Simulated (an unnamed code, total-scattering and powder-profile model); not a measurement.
# One structure, several PDFs: Cu2BiPb2

Space group I4/mmm (no. 139), a = 3.3931 Å, c = 19.9596 Å.

| site | atom | x | y | z |
| --- | --- | --- | --- | --- |
| 2a | Bi | 0 | 0 | 0 |
| 4e | Pb | 0 | 0 | 0.3668 |
| 4d | Cu | 1/2 | 0 | 1/4 |

The structure is made up (other elements in a known structure type) and was relaxed with DFT (PBEsol) in that symmetry; it need not be stable.

G(r) = 4πr[ρ(r) − ρ₀] is calculated in real space: each pair gives a Gaussian of variance (Ui + Uj)(1 − δ₂/r² + Qbroad²r²) and weight bi bj/⟨b⟩², damped by exp(−(Qdamp r)²/2) and cut at Qmax. Base settings: X-ray weights (bi = Z), Uiso Bi 0.006, Pb 0.0075, Cu 0.0095 Å², Qmax 24 Å⁻¹, Qdamp 0.06 Å⁻¹, Qbroad 0.01 Å⁻¹, δ₂ 2 Å², r up to 10.0 Å.

Maxima of clear prominence from the shortest distance on (24 at most), r in Å (G in Å⁻²): 2.88 (0.8), 3.51 (5.8), 4.45 (0.6), 4.79 (0.8), 5.27 (0.9), 5.99 (3.6), 7.15 (1.5), 7.62 (2.6), 8.67 (2.3), 9.07 (0.6), 9.86 (1.0).

Change: the Pb site 2 moved by 0.0468 Å.

Maxima: 2.84 (1.0), 3.56 (4.8), 4.43 (0.6), 4.79 (0.8), 5.22 (0.4), 6.02 (3.5), 7.15 (0.9), 7.63 (2.4), 8.67 (2.8), 9.08 (0.3), 9.85 (1.2). Against the base, the maximum nearest 2.88 Å goes from 0.8 to 1.0 Å⁻² (shells may merge or split there), the r.m.s. of G beyond 7.0 Å goes from 1.45 to 1.45 and the largest change of G is -1.2 Å⁻², at 3.5 Å. Distances to the moved atoms change, so their peaks shift or split.

Cost of the run (unnamed code, cell relaxation, PBEsol, spin-polarised, Cu2BiPb2, 5 atoms, k-mesh 8×8×8, cutoff 420 eV): 8.3 min of wall time on 4 threads of Intel Xeon Platinum 8259CL at 2.50GHz (Skylake/Cascade Lake), shared host.

[A formula made up here can match a known compound.]
